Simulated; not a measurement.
# 1T-VClI bilayer, AA: dipole of the cell against applied field, fitted and tested on a withheld row

System: 1T-VClI bilayer, AA, 2 I, 2 V and 2 Cl in the cell. Cell as run: a = 3.921, b = 3.921, c = 27.220 Å, angles 90.0, 90.0, 120.0°, 6 atoms. From the study “1T-VClI bilayer (AA) in a perpendicular field”.

Method: plane-wave DFT, PBE+U-D3(BJ), built-in PAW; response to a field along the normal, atoms held. The program's warnings: stability check not made and xc potential rough in thin density. Semilocal functionals give gaps that are too small, and excitons are not included. Spin-orbit coupling is left out, which matters for the bands of elements this heavy.

Computed values, one withheld:

```csv
applied field (V/Å),dipole of the cell (e·Å)
-0.25,-0.2229
-0.03,-0.0779
0,-0.0581
0.03,-0.0383
0.15,?
0.25,0.1070
```

Fit the rows given and predict the dipole of the cell at applied field = 0.15 V/Å.

**Law.** In a weak field the induced dipole is proportional to the field, so the points should lie on a straight line whose intercept is the permanent dipole. In symbols, p = c0 + c1 F, with dipole of the cell in e·Å.

**Fit.** Least squares on 5 rows: the means are 0 for F and -0.05804 for the value; the sums about the means are Sxx = 0.1268 and Sxy = 0.083663. So c1 = Sxy/Sxx = 0.659803 and c0 = -0.05804 − c1 × 0 = -0.05804.

```csv
applied field (V/Å),computed,fit,computed − fit
-0.25,-0.2229,-0.22299,0.00009
-0.03,-0.0779,-0.07783,-0.00007
0,-0.0581,-0.05804,-0.00006
0.03,-0.0383,-0.03825,-0.00005
0.25,0.1070,0.10691,0.00009
```

The slope, 0.66 e Å²/V, is the response of the cell; times 14.40 eV Å it is a polarisability volume α of 9.5 Å³. Over the cell's area of 13.31 Å², 4πα/A = 8.97 Å, which in a slab model is d (1 − 1/ε).

**Prediction.** At applied field = 0.15 V/Å the law predicts 0.04093 e·Å. The computed value is 0.0409 e·Å, within one unit of its last digit of the prediction. The row lies between fitted rows, so this is an interpolation. The miss is of the size of the rounding of the printed values.

Wall times in the study that this comes from, which may hold more runs than are used here (PBE+U-D3(BJ), spin-polarised, VICl, 6 atoms, k-mesh 12×12×1, cutoff 420 eV), all on 8 threads of Arm Neoverse N1, shared host:

| run | runs | wall time |
| --- | --- | --- |
| SCF, bands and DOS | 2 | 76 s each |
| SCF and bands | 4 | 83 to 88 s each |

[Logs are printed without paths, hosts, clocks, repeated set-up lines and the standing remarks that a program may print on its own settings, such as how far it seeks lower states.]

[Hosts, paths, dates, database ids (printed as entryN), source tags and the programs' standing remarks are cut or masked in the printed files.]

[Maps of the electrostatic potential energy from the program leave out the sawtooth potential of an applied field or a dipole correction, so their vacuum need not be flat; planar profiles and work functions include it.]
